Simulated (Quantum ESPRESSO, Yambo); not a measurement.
# Quasiparticle gap of HgBr2 (2H monolayer) in Yambo, part 2 of 2

Wanted: ground state, empty states, screening and self-energy for HgBr2 (2H monolayer).

Quantum ESPRESSO 7.5 and Yambo 5.3.0; PBE and many-body steps on it, plane waves. Known limits of the many-body steps: not at the basis limit; no spin-orbit coupling.

So far. Step 3 (Bands along the symmetry lines): The gap is 1.736 eV, as in the run before at this level. Step 4 (Empty states on the mesh, 9×9×1 mesh, 93 bands): On this mesh the gap is 1.736 eV.

### 5. Conversion and set-up

This step: Yambo 5.3.0; conversion and set-up on PBE, plane waves, norm-conserving pseudopotentials.

The states are converted to the many-body program's format and the q mesh is built.

Command:

```console
(cd o/x.save; p2y > p2y.log; mv SAVE ../..); yambo > setup.log
```

The program printed:

```text
 Yambo, version 5.3.0

 [02] CORE Variables Setup
 =========================

  [02.01] Unit cells
  ==================

  Cell kind             :  HCP
  Atoms in the cell     :  Hg  Br
  number of Hg atoms    :  1
  number of Br atoms    :  2

  List of atomic masses
  Mass of Hg    :  200.5900
  Mass of Br    :  79.90400

  List of atomic coordinates    : [cc]
  Hg1       : -0.12081E-09   4.3044       14.173      order 1
  Br1       :   3.72769   2.15218  17.52248  order 2
  Br2       :   3.72769   2.15218  10.82342  order 3

  Alat factors          :   7.45537   6.45654  28.34589 [a.u.]
  Direct lattice volume :   1364.46    [a.u.]
  Direct lattice vectors:  A[ 1 ]  A[ 2 ]  A[ 3 ]
   A[ 1 ]:   1.0000     -0.58537E-10   0.0000      [iru]
    7.4554     -0.37795E-09   0.0000      [cc]
   A[ 2 ]: -0.500000  1.000000  0.000000  [iru]
  -3.727687  6.456543  0.000000  [cc]
   A[ 3 ]:  0.000000  0.000000  1.000000  [iru]
    0.00000   0.00000  28.34589  [cc]

  Recip. lattice volume :  0.181794 [a.u.]
  Recip. lattice vectors:  B[ 1 ]  B[ 2 ]  B[ 3 ]
   B[ 1 ]:  1.000000  0.500000  0.000000  [iku]
   0.842773  0.486575 -0.000000  [cc]
   B[ 2 ]:  0.58537E-10   1.0000       0.0000      [iku]
   0.49333E-10  0.97315      -0.0000      [cc]
   B[ 3 ]:  0.000000  0.000000  1.000000  [iku]
  -0.000000 -0.000000  0.221661  [cc]

  [02.02] Symmetries
  ==================

  Inversion symmetry    : yes
  Spatial inversion     : no
  Inversion index       :  13
  K-space Time-reversal : yes
  Magnetic symmetries   : no
  Time-reversal derived K-space symmetries:  13  24
  Group table correct   : yes
  Symmetries units      :  [cc]

   [S  1]:   1.0000      0.70552E-26   0.0000      0.46366E-16   1.0000       0.0000       0.0000       0.0000       1.0000
   [S  2]:  -1.0000      0.10139E-09   0.0000      0.11707E-09   1.0000       0.0000       0.0000       0.0000      -1.0000
   [S  3]: -0.500000  0.866025  0.000000 -0.866025 -0.500000  0.000000  0.000000  0.000000  1.000000
[...]
[S  9]: -0.500000 -0.866025  0.000000  0.866025 -0.500000  0.000000  0.000000  0.000000 -1.000000
   [S 10]: -0.500000  0.866025  0.000000 -0.866025 -0.500000  0.000000  0.000000  0.000000 -1.000000
     [... 12 further rows ...]
   [S*23]: -0.500000 -0.866025 -0.000000 -0.866025  0.500000 -0.000000 -0.000000 -0.000000 -1.000000
   [S*24]: -0.500000  0.866025 -0.000000  0.866025  0.500000 -0.000000 -0.000000 -0.000000 -1.000000

  [02.03] Reciprocal space
  ========================

  nG shells         :   5517
  nG charge         :  122299
  nG WFs            :  17817
  nC WFs            :  15313
  G-vecs. in first 80 shells:  [ Number ]
     1    3    5    7    9   15   27   39   41
    53   65   67   79   81   93   99  111  123
   125  137  149  161  167  179  181  193  205
[...]
809   821   823   835   841   853   877   889
  ...
[...]
WF components:  15302
  K [ 3]         [rlu]:  0.38449E-26  0.22222       0.0000
         WF components:  15278
[...]
K [ 8]         [rlu]:  0.111111  0.333333  0.000000
[...]
K [ 9]         [rlu]:  0.111111  0.444444  0.000000
[...]
K [10]         [rlu]:  0.222222  0.222222  0.000000
[...]
K [11]         [rlu]:  0.222222  0.333333  0.000000
         WF components:  15227
  K [12]         [rlu]:  0.333333  0.333333  0.000000
         WF components:  15228

  [02.05] Energies & Occupations
  ==============================

  [X] === General ===
  [X] Electronic Temperature                        :  0.000000  0.000000 [eV K]
  [X] Bosonic    Temperature                        :  0.000000  0.000000 [eV K]
  [X] Finite Temperature mode                       : no
  [X] El. density                                   :  0.26707E+24 [cm-3]
  [X] Fermi Level                                   : -1.265000 [eV]

  [X] === Gaps and Widths ===
  [X] Conduction Band Min                           :  1.735767 [eV]
  [X] Valence Band Max                              :  0.000000 [eV]
  [X] Filled Bands                                  :  27
  [X] Empty Bands                                   :   28   93
  [X] Direct Gap                                    :  1.735767 [eV]
  [X] Direct Gap localized at k                     :  1
  [X] Indirect Gap                                  :  1.735767 [eV]
  [X] Indirect Gap between kpts                     :  1  1
  [X] Last valence band width                       :  0.134216 [eV]
  [X] 1st conduction band width                     :  0.809711 [eV]

  E @ K [ 1]:  [eV]
  -113.3675  -61.7169  -61.7169  -61.6810  -59.3928  -59.3928  -59.3928  -59.3928
[...]
occ @ K [ 1]
[...]
E @ K [ 2]:  [eV]
[...]
occ @ K [ 2]
[...]
E @ K [ 3]:  [eV]
[...]
occ @ K [ 3]
[...]
E @ K [ 8]:  [eV]
[...]
occ @ K [ 8]
[...]
E @ K [ 9]:  [eV]
[...]
occ @ K [ 9]
[...]
E @ K [10]:  [eV]
[...]
occ @ K [10]
[...]
E @ K [11]:  [eV]
[...]
occ @ K [11]
[...]
E @ K [12]:  [eV]
[...]
occ @ K [12]
[...]
0.000000  0.000000  0.000000  0.000000  0.000000  0.000000  0.000000  0.000000
   0.000000  0.000000  0.000000  0.000000  0.000000  0.000000  0.000000  0.000000

 [03] Transferred momenta grid and indexing
 ==========================================

 IBZ Q-points                                      :  12
 BZ  Q-points                                      :   81

 K/Q-points units:
 rlu = crystal or reduced units; cc = cartesian coordinates; iku = interal k-units

 Q [ 1]         [rlu]:  0.000000  0.000000  0.000000
 Q [ 2]         [rlu]:  0.59488E-17  0.11111       0.0000
 Q [ 3]         [rlu]:  0.11898E-16  0.22222       0.0000
[...]
Q [ 8]         [rlu]:  0.111111  0.333333  0.000000
 Q [ 9]         [rlu]:  0.111111  0.444444  0.000000
 Q [10]         [rlu]:  0.222222  0.222222  0.000000
 Q [11]         [rlu]:  0.222222  0.333333  0.000000
 Q [12]         [rlu]:  0.333333  0.333333  0.000000

  [03.01] X indexes
  =================

   [03.01.01] Sigma indexes
   ========================

 [06] Game Over & Game summary
```

### 6. Screening and self-energy, 9×9×1 mesh, 93 bands, screening to 74.8 eV

G0W0 replaces the xc potential by the self-energy, built once from these orbitals. Only a window of levels is corrected, while the sums run over the empty bands that the input names.

This step: G0W0 on PBE, plane waves, norm-conserving pseudopotentials.

gw1.in

```
HF_and_locXC
gw0
dyson
ppa
em1d
rim_cut
rim_w
RandQpts= 3000000
RandGvec= 100 RL
CUTGeo= "slab z"
RandGvecW= 9 RL
EXXRLvcs= 76 Ry
VXCRLvcs= 304 Ry
Chimod= "HARTREE"
% BndsRnXp
 1 | 93 |
%
NGsBlkXp= 5.5 Ry
% LongDrXp
 1 | 1 | 0 |
%
% GbndRnge
 1 | 93 |
%
DysSolver= "n"
ExtendOut
PPAPntXp= 27.21138 eV
% QPkrange
 1 | 1 | 26 | 29 |
%
```

Command:

```console
OMP_NUM_THREADS=1 mpirun -n 4 yambo -F gw1.in -J gw1 -C gw1 > gw1.log
```

The program printed:

```text
 Yambo, version 5.3.0

 [02] CORE Variables Setup
 =========================

  [... cell, symmetries and grids as in the set-up ...]

  [02.05] Energies & Occupations
  ==============================

  [X] === General ===
  [X] Electronic Temperature                        :  0.000000  0.000000 [eV K]
  [X] Bosonic    Temperature                        :  0.000000  0.000000 [eV K]
  [X] Finite Temperature mode                       : no
  [X] El. density                                   :  0.26707E+24 [cm-3]
  [X] Fermi Level                                   : -1.265000 [eV]

  [X] === Gaps and Widths ===
  [X] Conduction Band Min                           :  1.735767 [eV]
  [X] Valence Band Max                              :  0.000000 [eV]
  [X] Filled Bands                                  :  27
  [X] Empty Bands                                   :   28   93
  [X] Direct Gap                                    :  1.735767 [eV]
  [X] Direct Gap localized at k                     :  1
  [X] Indirect Gap                                  :  1.735767 [eV]
  [X] Indirect Gap between kpts                     :  1  1
  [X] Last valence band width                       :  0.134216 [eV]
  [X] 1st conduction band width                     :  0.809711 [eV]

 [03] Transferred momenta grid and indexing
 ==========================================

 IBZ Q-points                                      :  12
 BZ  Q-points                                      :   81

 K/Q-points units:
 rlu = crystal or reduced units; cc = cartesian coordinates; iku = interal k-units

 Q [ 1]         [rlu]:  0.000000  0.000000  0.000000
 Q [ 2]         [rlu]:  0.59488E-17  0.11111       0.0000
 Q [ 3]         [rlu]:  0.11898E-16  0.22222       0.0000
 Q [ 4]         [rlu]:  0.17846E-16  0.33333       0.0000
 Q [ 5]         [rlu]:  0.23795E-16  0.44444       0.0000
 Q [ 6]         [rlu]:  0.111111  0.111111  0.000000
 Q [ 7]         [rlu]:  0.111111  0.222222  0.000000
 Q [ 8]         [rlu]:  0.111111  0.333333  0.000000
 Q [ 9]         [rlu]:  0.111111  0.444444  0.000000
 Q [10]         [rlu]:  0.222222  0.222222  0.000000
 Q [11]         [rlu]:  0.222222  0.333333  0.000000
 Q [12]         [rlu]:  0.333333  0.333333  0.000000

 [04] Coloumb potential Random Integration (RIM)
 ===============================================

 Performing RIM of v_slab

  [04.01] RIM initialization
  ==========================

  * Diagonal components only detected *

  8 x (sBL volume)        :  0.017955 [a.u.]
  sBZ random points       :  3000000
  Points outside the sBZ  :  24000829
  RL volume               :  0.181794 [a.u.]
  Integrated volume       :  0.181788 [a.u.]

  [04.02] RIM integrals
  =====================

  Gamma point sphere radius             :  0.025389 [a.u.]
  Points outside the sphere             :  2398884
  [Int_sBZ(q=0) 1/q^2]*(Vol_sBZ)^(-1/3) =:  7.094189
                                 should be <:  7.795600

  Summary of Coulomb integrals for non-metallic bands |Q|[au] RIM/Bare

  Q [1] 0.100000E-4 0.910025 * Q [2] 0.108128 0.846775
  Q [6] 0.187283 0.961846 * Q [3] 0.216256 0.979737
  Q [7] 0.286079 1.000073 * Q [4] 0.324383 1.004071
  Q [10] 0.374566 1.006106 * Q [8] 0.389860 1.006290
  Q [5] 0.432511 1.006296 * Q [11] 0.471318 1.005969
  Q [9] 0.495504 1.005661 * Q [12] 0.561848 1.004794
  Non-periodic chartesian directions : none
  Optical renormalization            :  28.34589 [au]
  Polarizability dimension           : length

 [05] Coloumb potential CutOffslab
 =================================

 Cut directionsZ
 Slab Cutoff:Z
 Symmetry test passed : yes

 [06] Dipoles
 ============

  [06.01] Setup: observables and procedures
  =========================================

  [WARNING] [x,Vnl] slows the Dipoles computation. To neglect it rename the ns.kb_pp file

 [07] Dynamic Dielectric Matrix (PPA)
 ====================================

 [WR./gw1//ndb.pp]---------------------------------------------------------------
  Brillouin Zone Q/K grids (IBZ/BZ)                :   12   81   12   81
  RL vectors                                       :  17831 [WF]
  Coulomb cutoff potential                         : slab z
  Electronic Temperature                           :  0.000000 [K]
  Bosonic    Temperature                           :  0.000000 [K]
  PPA    diel. fun.  energies                      : Perdew, Burke & Ernzerhof(X)+Perdew, Burke & Ernzerhof(C)
  wavefunctions                                    : Perdew, Burke & Ernzerhof(X)+Perdew, Burke & Ernzerhof(C)
  Global Gauge                                     : length
  X matrix size                                    :   341
  X band range                                     :    1   93
  X e/h energy range                               : -1.000000 -1.000000 [eV]
  X Time ordering                                  : R
  X Hxc Kernel                                     : HARTREE
  X Drude frequency                                :  0.000000  0.000000
  X poles                                          :  100.0000 [o/o]
  RL vectors in the sum                            :  17831
  [r,Vnl] included                                 : yes
  Field direction                                  :  0.707107E-5  0.707107E-5   0.00000
  BZ energy Double Grid                            : no
  BZ energy DbGd points                            : 0
  BZ Q point size factor                           : -1.000000
  X Optical Averaged directions                    : none

 [08] Local Exchange-Correlation + Non-Local Fock
 ================================================

 [VXC] Plane waves :  122299
 [EXS] Plane waves :  15337

 QP @ state[ 1 ] K range:  1  1
 QP @ state[ 1 ] b range:  26  29

 [xc] Functional : Perdew, Burke & Ernzerhof(X)+Perdew, Burke & Ernzerhof(C)
 [xc] LIBXC used to calculate xc functional
  PP Number of Atomic Species                      :  2
  NLCC RL compoments                               :  122299
  PP Number of Atomic Species                      :  2
  NLCC RL compoments                               :  122299

 [xc] E_xc :  -38.72414 [Ha]
      E_xc :  -77.44829 [Ry]

  Local XC kind (lXC) : Perdew, Burke & Ernzerhof(X)+Perdew, Burke & Ernzerhof(C)
  Non-Local XC kind (nlXC) : Hartree-Fock

  Corrections @ K [1] :  [eV]
 <26|nlXC|26> = -20.38011 -0.77051E-18 <26|lXC|26> = -15.55512  0.18882E-15
 <27|nlXC|27> = -20.38010 -0.18353E-16 <27|lXC|27> = -15.55510  0.18882E-15
 <28|nlXC|28> = -10.96003 -0.20984E-18 <28|lXC|28> = -13.07933  0.000000
 <29|nlXC|29> = -5.031972 -0.40064E-18 <29|lXC|29> = -8.519469  0.000000

 [09] Dyson equation: Newton solver
 ==================================

  [09.01] RIM-W interpolation
  ===========================

  [WARNING] RIM-W works only for 2D semiconductors with slab cutoff
  Found compatible q grid: 2D
  q_min[ 1 ]:  0.11111      0.32405E-12   0.0000     [rlu]
   0.111111  0.055556  0.000000 [iku]
  q_min[ 2 ]:  0.59488E-17  0.11111       0.0000     [rlu]
   0.65041E-11  0.11111       0.0000     [iku]
  G-vectors :   9
  G-vectors loaded:   59
  Number of interpolated frequencies:  2

  Evaluating coefficients q = 0
  Evaluating coefficients q = 0

  [09.02] RIM-W integrals
  =======================

  8 x (sBL volume)        :  0.017955 [a.u.]
  sBZ random points       :  3000000
  Points outside the sBZ  :  24000829
  RL volume               :  0.181794 [a.u.]
  Integrated volume       :  0.181788 [a.u.]

  [09.03] RIM integrals
  =====================

  Comparison between head Wc = W - v averages: < Wc > [au] RIM-W/RIM

   < -Wc [Q = 1] > 0.148666E-1 0.132200E-4 * < -Wc [Q = 2] > 0.004294 0.004221
   < -Wc [Q = 3] > 0.001087 0.001077 * < -Wc [Q = 4] > 0.420268E-3 0.417282E-3
   < -Wc [Q = 5] > 0.201455E-3 0.200334E-3 * < -Wc [Q = 6] > 0.001486 0.001474
   < -Wc [Q = 7] > 0.572872E-3 0.569005E-3 * < -Wc [Q = 8] > 0.266283E-3 0.264935E-3
   < -Wc [Q = 9] > 0.141168E-3 0.140562E-3 * < -Wc [Q = 10] > 0.297174E-3 0.295858E-3
   < -Wc [Q = 11] > 0.164283E-3 0.163754E-3 * < -Wc [Q = 12] > 0.102946E-3 0.102718E-3

  Comparison between head Wc = W - v averages: < Wc > [au] RIM-W/RIM

   < -Wc [G = 1,G`=0] > 0.148666E-1 0.132200E-4 * < -Wc [G = 2,G`=0] >-0.639295E-3  0.00000
   < -Wc [G = 3,G`=0] >-0.639295E-3  0.00000 * < -Wc [G = 4,G`=0] >-0.180173E-4  0.00000
   < -Wc [G = 5,G`=0] >-0.180173E-4  0.00000 * < -Wc [G = 6,G`=0] > 0.686375E-4  0.00000
   < -Wc [G = 7,G`=0] > 0.686375E-4  0.00000 * < -Wc [G = 8,G`=0] >-0.511918E-5  0.00000
   < -Wc [G = 9,G`=0] >-0.511918E-5  0.00000

 [10] G0W0 (W PPA)
 =================

 [  GW  ] Bands range     :    1   93
 [GW/PPA] G damping       :  0.100000 [eV]

 QP @ state[ 1 ] K range:  1  1
 QP @ state[ 1 ] b range:  26  29

  Sc/G bands                                       :    1   93
  Sc/G damping                                     :  0.100000 ev
  Sc bands terminator                              : no
  Sx RL components                                 :  15337

  QP @ state[ 1 ] K range                          :  1  1
  QP @ state[ 1 ] b range                          :  26  29
  GF energies kind                                 : Perdew, Burke & Ernzerhof(X)+Perdew, Burke & Ernzerhof(C)
  GF WF`s kind                                     : Perdew, Burke & Ernzerhof(X)+Perdew, Burke & Ernzerhof(C)
  Xs energies kind                                 : Perdew, Burke & Ernzerhof(X)+Perdew, Burke & Ernzerhof(C)
  Xs WF`s kind                                     : Perdew, Burke & Ernzerhof(X)+Perdew, Burke & Ernzerhof(C)

 [14] Game Over & Game summary
```

This step gave:

```
G0W0 gap on the points computed              : 3.881 eV
starting gap on the mesh                     : 1.736 eV
k of the valence top                         : 0, 0, 0
k of the conduction bottom                   : 0, 0, 0
least direct G0W0 gap on the computed points : 3.881 eV
Z at the valence top                         : 0.7827
Z at the conduction bottom                   : 0.8153
```

The gap on the mesh goes from 1.74 eV to 3.88 eV, a correction of +2.15 eV.

Limits: finite bands, cutoff and mesh; no spin-orbit coupling. v1 is the top filled band, c1 the lowest empty one. Levels before and after the correction, in eV, zero at the valence-band top of each column:

|  | conduction bottom | valence top |
| --- | --- | --- |
| Kohn-Sham | 1.74 | 0.00 |
| G0W0 | 3.88 | 0.00 |

|  | level | energy (eV) |
| --- | --- | --- |
| Kohn-Sham | Γ v2-v1 | 0.000 |
| Kohn-Sham | Γ c1 | 1.736 |
| Kohn-Sham | Γ c2 | 5.614 |
| G0W0 | Γ v2-v1 | 0.000 |
| G0W0 | Γ c1 | 3.881 |
| G0W0 | Γ c2 | 7.860 |

### 7. Where the time went

Times are wall times on the hardware named with each run, good to a factor of about two.

| step | time | memory (GiB) |
| --- | --- | --- |
| ground state | 32 s | 0.68 |
| bands along the symmetry lines | 20 s | 0.52 |
| empty states on the mesh | 48 s | 0.83 |

### 8. What came out

```yaml
pbe_gap: 1.74 eV, direct
g0w0_gap_on_the_mesh: 3.88 eV
gw_settings: 9×9×1 mesh, 93 bands, screening to 74.8 eV, Godby-Needs plasmon pole
known_limits: not at the basis limit; no spin-orbit coupling
```

G0W0 moves the gap on the mesh from 1.74 eV to 3.88 eV (+2.15 eV), with Z of 0.78 and 0.82 at the edges. Only 1 of the mesh's irreducible points was corrected, so a valley elsewhere could overtake. The dearest step here is «screening and self-energy». Bands and cutoff are finite, so the gap is not at the basis limit. The miss can reach some tenths of an eV and take either sign; the mesh is an error of its own. In the G0W0 run levels were corrected at 1 k point alone, so a gap called «on the mesh» is the least over those, and an edge elsewhere would be missed. The many-body steps are scalar-relativistic: spin-orbit coupling is not in them.

[Paths, hosts, dates, memory and timing lines, banners, echoed tables and standing remarks are left out of the program output.]

[Logs are printed without paths, hosts, clocks, repeated set-up lines and the standing remarks that a program may print on its own settings, such as how far it seeks lower states.]

[Runs of the session that timed out or met a known fault of the program may be left out.]

[Hosts, paths, dates, database ids (printed as entryN), source tags and the programs' standing remarks are cut or masked in the printed files.]
